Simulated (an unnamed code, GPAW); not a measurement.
# CN in line between two Ga chains: current against bias, fitted and tested on a withheld row

System: CN in line between two Ga chains, 12 Ga, 1 C and 1 N in the cell. Cell as run: a = 9.000, b = 9.000, c = 32.903 Å, angles 90.0, 90.0, 90.0°, 14 atoms.

Method: unnamed-code plane waves; relaxation of the junction with the lead ends held; PAW set soft_1; GPAW LCAO, PAW setups; Landauer transmission from Green's functions with principal layers (ASE), zero bias (GPAW 26.7.0). Settings shared by all rows: DZP basis, PBE, grid spacing 0.18 Å, smearing width 0.1 eV, energies (-2, 2, 0.025) eV, broadening 0.0001 eV, 1×1×3 SCF mesh, 15 k-points along the leads, period 7.65 Å, temperature 300 K. The run had no spin polarisation, so a magnetic state, which chains and small molecules with open shells often have, wasn't tested. The currents use the zero-bias T(E) throughout, which holds only while the bias is small against the distance to the nearest feature.

Current through one cell, from the zero-bias transmission. not self-consistent under bias; the bias window is split evenly.

Computed values, one withheld:

| bias (V) | current (μA) |
| --- | --- |
| 0.1 | 4.23 |
| 0.2 | 8.36 |
| 0.5 | 19.21 |
| 1 | ? |
| 1.5 | 52.05 |
| 2 | 71.51 |

Fit the rows given and predict the current at bias = 1 V.

**Law.** With a transmission fixed at zero bias and a window split evenly, the current is odd in the bias: the first term is the conductance and the next ones follow the change of the transmission across the window. In symbols, I = c1 V + c3 V³ + c5 V⁵, with current in μA.

**Fit.** Least squares on 5 rows gives c1 = 39.8674, c3 = -3.9402 and c5 = 0.72816.

| bias (V) | computed | fit | computed − fit |
| --- | --- | --- | --- |
| 0.1 | 4.23 | 3.983 | 0.247 |
| 0.2 | 8.36 | 7.942 | 0.418 |
| 0.5 | 19.21 | 19.464 | -0.254 |
| 1.5 | 52.05 | 52.032 | 0.018 |
| 2 | 71.51 | 71.514 | -0.004 |

In this fit the linear term is a conductance of 0.515 G₀ (G₀ = 77.48 μS).

**Prediction.** At bias = 1 V the law predicts 36.655 μA. The computed value is 34.47 μA, 2.185 below the prediction (6.0 % of it). The row lies between fitted rows, so this is an interpolation. The miss is 8.9 times the rms residual of the fit, 0.245.

So the prediction fails: the law follows the fitted rows but not this one.

Cost of the run (GPAW, transmission, PBE, LCAO, Ga12CN, 14 atoms, k-mesh 1×1×3, basis dzp, transverse mesh 1×1): 3.6 min of wall time on 1 thread of Arm Neoverse V1, shared host.

[Hosts, paths, dates, database ids (printed as entryN), source tags and the programs' standing remarks are cut or masked in the printed files.]
